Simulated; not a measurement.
## Puckered GeSe bilayer (AA) in a perpendicular field

What dipole does a perpendicular field induce in the puckered GeSe bilayer (AA), and does the gap follow? A positive field points along +c.

Method: plane-wave DFT, PBE-D3(BJ), built-in PAW.

### 1. The structure

The cell holds 8 atoms: 4 Ge and 4 Se. Cell: a = 4.260 Å, b = 3.980 Å, c = 47.392 Å, α = 90.0°, β = 90.0°, γ = 90.0°. Regions: layer 1: puckered GeSe, 4 atoms (2 Ge and 2 Se); layer 2: puckered GeSe, 4 atoms (2 Ge and 2 Se). Vacuum lies along c.

### 2. Relaxing the slab

The starting cell is a guess, so the in-plane lattice and the atoms are relaxed first, with the slab cut off from its images along the normal.

File input.yaml:

```yaml
crystal:
  lattice:
    - [4.26, 0.0, 0.0]
    - [0.0, 3.98, 0.0]
    - [0.0, 0.0, 47.3920000006]
  atoms:
    - { symbol: Ge, position: [0.06, 0.0, 0.4135719109] }
    - { symbol: Se, position: [0.44, 0.5, 0.4156819716] }
    - { symbol: Se, position: [0.94, 0.0, 0.4662390277] }
    - { symbol: Ge, position: [0.56, 0.5, 0.4683490885] }
    - { symbol: Ge, position: [0.06, 0.0, 0.5316509115] }
    - { symbol: Se, position: [0.44, 0.5, 0.5337609723] }
    - { symbol: Se, position: [0.94, 0.0, 0.5843180284] }
    - { symbol: Ge, position: [0.56, 0.5, 0.5864280891] }
  periodic: [true, true, false]
kpoints:
  mp_grid: { grid: [8, 8, 1] }
hamiltonian:
  xc: pbe
  dispersion: d3bj
scf:
  occupations: { method: fermi_dirac, width: 0.05 }
  convergence: { dr2_threshold: 1.0e-09 }
relax:
  f_tol: 0.004
  max_steps: 90
  cell: {}
output:
  write_potential: true
  write_density: true
  volumetric_format: npy
```

Launch:

```bash
> dft run input.yaml --threads 4 --pin off --max-ram 8192MiB --backend cpu --events-out ev --progress --plain --runs-dir out
```

Numbers of over 12 decimals in the logs are rounded to 6 here.

Output:

```text
Warning: relax.cell: scf.convergence.dr2_threshold = 1e-9 eV is looser than the 2.41729187573e-10 eV advised for a relaxation that steers and ends on the stress (1e-10 eV for each atom of the cell: 8, times the square of relax.cell.stress_2d_tol = 0.05 N/m over 18.2 Å (the atoms' height at the walk's start and 5 Å past either face), 2.748e-2 GPa, over a crystal's default 0.05). What an SCF threshold leaves in a stress goes as its square root, and in the free energy as the threshold itself, and one threshold admits the most on a small cell: [figures from the program's tests cut] Set scf.convergence.dr2_threshold to 2.41729187573e-10 eV or tighter. [rest of the remark cut]
Engine: dft, x86_64-unknown-linux-gnu
Pseudopotentials: kind: paw
Pseudopotential: Ge, paw, valence charge 14, recommended cutoff 420 eV (normal), Ge.paw
Pseudopotential: Se, paw, valence charge 16, recommended cutoff 420 eV (normal), Se.paw
Functional definition: PBE
  parameter kappa = 0.804
  parameter beta = 0.066725
  exchange = pbe_x(kappa = kappa, mu = beta*pi^2/3)
  correlation = pbe_c(beta = beta)
Crystal: 8 atoms, lattice volume = 803.522 Å³
Basis set: ecut = 420 eV, 15757 PW (Γ), exchange–correlation on 60×54×640 points (8 copies of the dense FFT grid, shifted against one another)
Bands: 72, of which v1, the nominal top of the filled ones, is band 60 counted from 1 (59 counted from 0)
Symmetry: 4 space group operations
Space group: Pmn21 (ITA 31), of the structure as read, at distance tolerance 9.3e-5 Å
k-points: 25 of 64 (time reversal used)
Non-local potential: Ge, projectors of the file, l = 0: 2, l = 1: 2, l = 2: 3, l = 3: 1
Non-local potential: Se, projectors of the file, l = 0: 2, l = 1: 2, l = 2: 3, l = 3: 1
PAW form: soft (Blöchl's): semilocal exchange-correlation on the pseudo side does not see the compensation charge
PAW one-centre angular grid: Ge, 590 points (default); XC on 64 Gauss nodes
PAW one-centre angular grid: Se, 590 points (default); XC on 64 Gauss nodes
Initial density: superposition of atomic densities (neutral atoms: chi_scale 0, normalization atom), corrected by the library's trained network
Initial wavefunctions: pseudopotential atomic-orbital guess
Functional: x = pbe(κ = 0.804, μ = 0.219515), c = pbe(β = 0.066725)
SCF iter   1: F=—  HF=-39060.015606 eV  |F-HF|=—  |Δ(HF+E_count)|=         —  Δρ=1.09e-3  dr2=2.89e-2  ethr=1.77e-3  ⟨swp⟩=10.4  Hψ=8144  notcnv=0  defer=22
preconditioner: auto → Resta (q_TF=auto, 1.987 Å⁻¹)  ε∞=1.8  [insulator: Δε(μ)=0.997 eV  Ē_g=9.157 eV  σ=0.050 eV  W_gap=1.00  n_scr=108 (ndim 8)  ℏωp=8.3 eV  f_vac=0.746  D(μ)=0.00/eV (n_scr^D=0)  ε∞_Penn≈1.8  vacuum switching on, ρ_ref=6.1e-3 e/Å³]
SCF iter   2: F=—  HF=-39060.009786 eV  |F-HF|=—  |Δ(HF+E_count)|=   5.82e-3  Δρ=7.52e-4  dr2=4.04e-2  ethr=2.41e-5  ⟨swp⟩=3.9  Hψ=4356  notcnv=0  defer=95
SCF iter   3: F=—  HF=-39060.005939 eV  |F-HF|=—  |Δ(HF+E_count)|=   3.85e-3  Δρ=4.09e-4  dr2=4.78e-3  ethr=2.41e-5  ⟨swp⟩=2.3  Hψ=2145  notcnv=0  defer=95
SCF iter   4: F=—  HF=-39060.005937 eV  |F-HF|=—  |Δ(HF+E_count)|=   1.31e-6  Δρ=1.37e-4  dr2=2.94e-4  ethr=3.98e-6  ⟨swp⟩=2.6  Hψ=2002  notcnv=0  defer=95
SCF iter   5: F=—  HF=-39060.006014 eV  |F-HF|=—  |Δ(HF+E_count)|=   7.62e-5  Δρ=3.51e-5  dr2=1.65e-5  ethr=2.45e-7  ⟨swp⟩=3.0  Hψ=2452  notcnv=0  defer=95
SCF iter   6: F=—  HF=-39060.006005 eV  |F-HF|=—  |Δ(HF+E_count)|=   8.12e-6  Δρ=1.04e-5  dr2=1.24e-6  ethr=1.38e-8  ⟨swp⟩=3.8  Hψ=3758  notcnv=0  defer=95
SCF iter   7: F=—  HF=-39060.006073 eV  |F-HF|=—  |Δ(HF+E_count)|=   6.75e-5  Δρ=4.12e-6  dr2=1.61e-7  ethr=1.04e-9  ⟨swp⟩=3.0  Hψ=3645  notcnv=0  defer=95
SCF iter   8: F=—  HF=-39060.006073 eV  |F-HF|=—  |Δ(HF+E_count)|=   3.15e-7  Δρ=1.01e-6  dr2=7.47e-9  ethr=1.34e-10  ⟨swp⟩=3.0  Hψ=3322  notcnv=0  defer=95
SCF iter   9: F=—  HF=-39060.006073 eV  |F-HF|=—  |Δ(HF+E_count)|=   2.59e-8  Δρ=4.24e-7  dr2=1.62e-9  ethr=1.00e-12  ⟨swp⟩=11.3  Hψ=12045  notcnv=0
SCF iter  10: F=-39060.006073 eV  HF=-39060.006073 eV  |F-HF|=4.53e-9  |Δ(HF+E_count)|=   5.51e-9  Δρ=1.23e-7  dr2=1.23e-10  ethr=1.00e-12  ⟨swp⟩=9.0  Hψ=9768  notcnv=0
WARN: dispersion: an atom stands within reach of a switch of its C6 between two reference coordination numbers of its element: through that C6 alone, e_disp changes by 0.025 eV or more while the distances to its neighbours run over a stretch of 0.05 Å that contains this geometry (sites counted from 0 in the run's list of atoms or, in a supercell that it derives, in that cell's: here a list of 8) — site 3 (Ge): coordination number 3.379 (about 3.17 to 3.59 with every neighbour 0.05 Å farther or nearer), switch near 3.408 between the references 2.919 (weight 0.56) and 3.897 (weight 0.44), e_disp changing by some 0.03 eV; [rest of the remark cut]
SCF 1 converged in 10 iterations: F = -39060.006073 eV  dr2 = 1.23e-10
  greatest PAW one-centre occupation: 1.000 electrons in one spin orbital (limit 2), on the Se atom at site 2 (counted from 0), in its partial waves of l = 2
relax step   1: F+E_penalty+E_count = -39060.00607319 eV  Δ(F+E_penalty+E_count) = +0.000e0 eV  max|allowed force component| = 5.622e-1 eV/Å  Δτ_max = 0.0000 Å  P = +1.980 N/m  Ω = 803.522 Å³  fix = [c, alpha, beta]  reactions: c +0.000 N/m  (10 SCF iters, accepted)
Crystal: 8 atoms, lattice volume = 798.474 Å³
Basis set: ecut = 420 eV, 15617 PW (Γ), exchange–correlation on 60×54×640 points (8 copies of the dense FFT grid, shifted against one another)
Initial density: handed on by an earlier stage of this run
Initial wavefunctions: those handed on with the density
iter 1 solved again at ethr=8.62e-5 eV; its pass at ethr=3.10e-3 eV (dr2=1.03e-1 eV) is discarded
SCF iter   1: F=—  HF=-39060.224749 eV  |F-HF|=—  |Δ(HF+E_count)|=         —  Δρ=3.64e-3  dr2=1.01e-1  ethr=8.62e-5  ⟨swp⟩=3.1  Hψ=9266  notcnv=0
preconditioner: auto → Resta (q_TF=auto, 1.989 Å⁻¹)  ε∞=1.9  [insulator: Δε(μ)=1.181 eV  Ē_g=8.989 eV  σ=0.050 eV  W_gap=1.00  n_scr=106 (ndim 8)  ℏωp=8.3 eV  f_vac=0.739  D(μ)=0.00/eV (n_scr^D=0)  ε∞_Penn≈1.9  vacuum switching on, ρ_ref=5.9e-3 e/Å³]
SCF iter   2: F=—  HF=-39060.210480 eV  |F-HF|=—  |Δ(HF+E_count)|=   1.43e-2  Δρ=1.75e-3  dr2=2.48e-2  ethr=8.45e-5  ⟨swp⟩=2.7  Hψ=2576  notcnv=0
SCF iter   3: F=—  HF=-39060.213235 eV  |F-HF|=—  |Δ(HF+E_count)|=   2.76e-3  Δρ=1.07e-3  dr2=4.15e-2  ethr=2.06e-5  ⟨swp⟩=3.5  Hψ=3206  notcnv=0
SCF iter   4: F=—  HF=-39060.210023 eV  |F-HF|=—  |Δ(HF+E_count)|=   3.21e-3  Δρ=3.32e-4  dr2=4.50e-3  ethr=2.06e-5  ⟨swp⟩=3.0  Hψ=2464  notcnv=0
[...]
relax step   4: F+E_penalty+E_count = -39060.23068296 eV  Δ(F+E_penalty+E_count) = -3.344e-3 eV  max|allowed force component| = 3.036e-2 eV/Å  Δτ_max = 0.0369 Å  P = -0.104 N/m  Ω = 796.988 Å³  energy of the carried Pulay correction = +1.800e-4 eV  fix = [c, alpha, beta]  reactions: c +0.000 N/m  (9 SCF iters, accepted)
[...]
relax step   5: F+E_penalty+E_count = -39060.23124270 eV  Δ(F+E_penalty+E_count) = -5.597e-4 eV  max|allowed force component| = 1.406e-2 eV/Å  Δτ_max = 0.0093 Å  P = +0.027 N/m  Ω = 796.232 Å³  energy of the carried Pulay correction = +2.009e-4 eV  fix = [c, alpha, beta]  reactions: c +0.000 N/m  (7 SCF iters, accepted)
[...]
relax step   6: F+E_penalty+E_count = -39060.23177070 eV  Δ(F+E_penalty+E_count) = -5.280e-4 eV  max|allowed force component| = 8.017e-3 eV/Å  Δτ_max = 0.0071 Å  P = -0.064 N/m  Ω = 796.326 Å³  energy of the carried Pulay correction = +1.983e-4 eV  fix = [c, alpha, beta]  reactions: c +0.000 N/m  (8 SCF iters, accepted)
[...]
relax step   7: F+E_penalty+E_count = -39060.23183828 eV  Δ(F+E_penalty+E_count) = -6.758e-5 eV  max|allowed force component| = 2.316e-3 eV/Å  Δτ_max = 0.0019 Å  P = -0.007 N/m  Ω = 795.980 Å³  energy of the carried Pulay correction = +2.079e-4 eV  fix = [c, alpha, beta]  reactions: c +0.000 N/m  (6 SCF iters, accepted)
Initial wavefunctions: pseudopotential atomic-orbital guess (no wavefunctions were taken with the density)
iter 1 solved again at ethr=1.00e-7 eV; its pass at ethr=3.10e-3 eV (dr2=1.20e-4 eV) is discarded
SCF iter   1: F=—  HF=-39060.231504 eV  |F-HF|=—  |Δ(HF+E_count)|=         —  Δρ=2.78e-6  dr2=1.47e-8  ethr=1.00e-7  ⟨swp⟩=6.8  Hψ=16147  notcnv=0
eigensolver tolerance schedule: the retry pair's looser diagonalisation over-reported the residual by 8157.61 of it (diagonalisation noise at 0.36 of the residual, at the tolerance the schedule requests for it); recorded, not acted on — ethr = c·dr2/N_el stays at c = 1.0e-1
SCF iter   2: F=—  HF=-39060.231640 eV  |F-HF|=—  |Δ(HF+E_count)|=   1.36e-4  Δρ=1.87e-6  dr2=1.08e-8  ethr=1.23e-11  ⟨swp⟩=4.6  Hψ=5542  notcnv=0
SCF iter   3: F=—  HF=-39060.231640 eV  |F-HF|=—  |Δ(HF+E_count)|=   9.66e-9  Δρ=6.24e-7  dr2=7.24e-9  ethr=9.01e-12  ⟨swp⟩=2.1  Hψ=2277  notcnv=0
SCF iter   4: F=—  HF=-39060.231640 eV  |F-HF|=—  |Δ(HF+E_count)|=   1.99e-9  Δρ=4.15e-7  dr2=1.66e-8  ethr=6.03e-12  ⟨swp⟩=2.8  Hψ=2298  notcnv=0
SCF iter   5: F=—  HF=-39060.231640 eV  |F-HF|=—  |Δ(HF+E_count)|=   1.30e-9  Δρ=1.34e-7  dr2=1.43e-9  ethr=6.03e-12  ⟨swp⟩=2.2  Hψ=2040  notcnv=0
SCF iter   6: F=-39060.231640 eV  HF=-39060.231640 eV  |F-HF|=4.22e-10  |Δ(HF+E_count)|=  1.31e-10  Δρ=3.74e-8  dr2=3.80e-11  ethr=1.00e-12  ⟨swp⟩=13.5  Hψ=11182  notcnv=0
WARN: dispersion: an atom stands within reach of a switch of its C6 between two reference coordination numbers of its element: through that C6 alone, e_disp changes by 0.025 eV or more while the distances to its neighbours run over a stretch of 0.05 Å that contains this geometry (sites counted from 0 in the run's list of atoms or, in a supercell that it derives, in that cell's: here a list of 8) — site 3 (Ge): coordination number 3.313 (about 3.05 to 3.58 with every neighbour 0.05 Å farther or nearer), switch near 3.408 between the references 2.919 (weight 0.68) and 3.897 (weight 0.32), e_disp changing by some 0.03 eV; [rest of the remark cut]
SCF 8 converged in 6 iterations: F = -39060.231640 eV  dr2 = 3.80e-11
relax step   8: F+E_penalty+E_count = -39060.23164026 eV  Δ(F+E_penalty+E_count) = +1.980e-4 eV  max|allowed force component| = 2.329e-3 eV/Å  Δτ_max = 0.0000 Å  P = -0.008 N/m  Ω = 795.980 Å³  fix = [c, alpha, beta]  reactions: c +0.000 N/m  stress off target by 1.30e-2 N/m on what of the cell is left free  SCF on the basis re-selected at this cell (its energy is not comparable with the rows above)  (6 SCF iters)
basis re-selected at this cell: Δ(F+E_penalty+E_count) = +1.980e-4 eV, ΔP = -0.000 N/m vs the last step (what re-selecting the basis moved, of the pressure what is left beyond the Pulay correction that the steps carried, after the strain that the cell walked since its last selection, with what the two solves' SCF thresholds leave and, on support functions, any second-order correction that the steps lacked; it is no m [...]
dispersion: the relaxed geometry stands within reach of a switch of an atom's C6, across which e_disp changes (each atom's share, over what another start of this relaxation can change, by strains that relax.cell.fix and crystal.periodic leave, which move a neighbour at the mean distance by 0.05 Å at the most, and each atom moved with its periodic images by 0.025 Å at the most, and none along a coordinate that relax.c [...]
SCF converged after 6 iterations
Free energy (F): -39060.231640 eV
Harris-Foulkes:  -39060.231640 eV  (|F-HF|=4.22e-10)
Internal energy: -39060.231638 eV  (E = F + TS)
E sigma→0 (E₀):  -39060.231639 eV
Entropy (-TS):   -0.000002 eV (-0.000 meV/atom)
Fermi energy:    -4.057818 eV
--- Per-component energies (eV) ---
  E_band       = -3664.561674
  E_kinetic    = 907.845208
  E_local      = -652666.831957  (includes V_loc(G=0)·N_el)
  E_nonlocal   = -727.223862
  E_hartree    = 324902.560397
  E_xc         = -716.442863
  E_vxc        = -646.391515  (∫ρ·V_xc dr)
  E_paw        = -15703.504503  (= ΣΔE_a)
  E_vpaw       = -337.076614  (= ΣTr[D̂ρ^β])
  E_aug_tail   = -0.001231  (compensation charges beyond the density's cutoff)
  E_ewald      = 304945.650265
  E_disp       = -2.283092  (pairwise vdW)
  E_smearing   = -0.000002  (= −TS)
  E_closure    = 0.000000  (closes the sum)
  Σ components = -39060.231640   (vs F -39060.231640, Δ=0.00e0)
--- Forces (eV/Å), atoms counted from 1 ---
  atom   1  Ge     0.00008424    -0.00000000    -0.00142147
  atom   2  Se    -0.00112985    -0.00000000    -0.00232936
  atom   3  Se     0.00077706     0.00000000     0.00051942
  atom   4  Ge     0.00026843     0.00000000     0.00221342
  atom   5  Ge     0.00026843     0.00000000    -0.00221342
  atom   6  Se     0.00077706     0.00000000    -0.00051942
  atom   7  Se    -0.00112985    -0.00000000     0.00232936
  atom   8  Ge     0.00008424    -0.00000000     0.00142147
  max |Σ_I F_I| component: 2.58e-7 eV/Å
--- 2D stress c σ (N/m, compression-positive) ---
       -0.012976       0.000000       0.000000
        0.000000      -0.002366       0.000000
        0.000000       0.000000       0.000000
  P = ½ c Tr σ = -0.0077 N/m
--- Band table (eV; the first three rows and the last of 25) ---
  k-point 0: bands = [... 56 lower, -6.5555, -6.4182, -5.6804, -5.2437, -3.1098, -2.1949, -1.9098, -1.7563, ... 8 higher]
  k-point 1: bands = [... 56 lower, -6.2591, -6.1219, -5.7229, -5.2075, -3.1732, -2.1309, -1.4593, -1.4385, ... 8 higher]
  k-point 2: bands = [... 56 lower, -6.1912, -5.6592, -5.5319, -5.2077, -3.2374, -2.5296, -2.5234, -2.0262, ... 8 higher]
  k-point 24: bands = [... 56 lower, -7.0386, -7.0386, -5.9580, -5.9580, -1.9159, -1.9159, -1.3095, -1.3095, ... 8 higher]
  the weakly bound empty levels are not read free of the cell's end (no_gap_told)
--- Relaxed structure (7 steps of the walk, 7 accepted, 1 SCFs on fresh bases) ---
  F+E_penalty+E_count = -39060.23164026 eV   max|allowed force component| = 2.329e-3 eV/Å   (the final SCF, on the basis selected at the relaxed cell)
  cell:  # Å, volume = 795.9798 Å³
    - [4.253795, 0.0, 0.0]
    - [0.0, 3.948394, 0.0]
    - [0.0, 0.0, 47.3920000006]
  atoms:
    - { symbol: Ge, position: [0.045767, 0, 0.412854] }
    - { symbol: Se, position: [0.455480, 0.5, 0.410890] }
    - { symbol: Se, position: [0.958428, 0, 0.466612] }
    - { symbol: Ge, position: [0.540324, 0.5, 0.465059] }
    - { symbol: Ge, position: [0.040324, 0, 0.534941] }
    - { symbol: Se, position: [0.458428, 0.5, 0.533388] }
    - { symbol: Se, position: [0.955480, 0, 0.589110] }
    - { symbol: Ge, position: [0.545767, 0.5, 0.587146] }
```

The job ended after 7.9 min (4 threads of Intel Xeon at 2.50GHz (Skylake/Cascade Lake), shared host; peak memory 2.2 GiB; 30 min of CPU time).

Step by step:

```
step  energy less that of the first step (eV)  largest force component (eV/Å)  volume (Å³)
   1                                   0.0000                          0.5622       803.52
   2                                  -0.2037                          0.1017       798.47
   3                                  -0.2213                          0.0705       796.56
   4                                  -0.2246                          0.0304       796.99
   5                                  -0.2252                          0.0141       796.23
   6                                  -0.2257                          0.0080       796.33
   7                                  -0.2258                          0.0023       795.98
  8*                                  -0.2256                          0.0023       795.98
```

Relaxation steps marked * repeat the geometry before them on a plane-wave basis chosen anew for their cell, so energy and pressure can jump there.

Forces are held to the 4 operations that the run works with; a distortion that breaks them can't arise in this run.

```
cell as run  before  after  change
      a (Å)   4.260  4.254  -0.1 %
      b (Å)   3.980  3.948  -0.8 %
```

The atoms that moved most (Å, along periodic axes as changes of fractional coordinates times the final cell, across vacuum about the mean position):

```
atom      dx     dy      dz  length
 Se2   0.066  0.000  -0.227   0.236
 Se7   0.066  0.000   0.227   0.236
 Ge4  -0.084  0.000  -0.156   0.177
 Ge5  -0.084  0.000   0.156   0.177
 Se6   0.078  0.000  -0.018   0.080
 Se3   0.078  0.000   0.018   0.080
 Ge8  -0.061  0.000   0.034   0.069
 Ge1  -0.061  0.000  -0.034   0.069
```

The relaxed structure:

```cif
data_structure
_symmetry_space_group_name_H-M 'P 1'
_symmetry_Int_Tables_number 1
_cell_length_a 4.2538
_cell_length_b 3.9484
_cell_length_c 47.3920
_cell_angle_alpha 90.000
_cell_angle_beta 90.000
_cell_angle_gamma 90.000
_cell_volume 795.98
loop_
_atom_site_label
_atom_site_type_symbol
_atom_site_fract_x
_atom_site_fract_y
_atom_site_fract_z
_atom_site_occupancy
Ge1 Ge 0.04577 0.00000 0.41285 1
Se2 Se 0.45548 0.50000 0.41089 1
Se3 Se 0.95843 0.00000 0.46661 1
Ge4 Ge 0.54032 0.50000 0.46506 1
Ge5 Ge 0.04032 0.00000 0.53494 1
Se6 Se 0.45843 0.50000 0.53339 1
Se7 Se 0.95548 0.00000 0.58911 1
Ge8 Ge 0.54577 0.50000 0.58715 1
```

The lattice constant a goes from 4.260 to 4.254 Å.

(Continued in part 2 of 3.)

[Logs are printed without paths, hosts, clocks, repeated set-up lines and the standing remarks that a program may print on its own settings, such as how far it seeks lower states.]

[Hosts, paths, dates, database ids (printed as entryN), source tags and the programs' standing remarks are cut or masked in the printed files.]

[Maps of the electrostatic potential energy from the program leave out the sawtooth potential of an applied field or a dipole correction, so their vacuum need not be flat; planar profiles and work functions include it.]
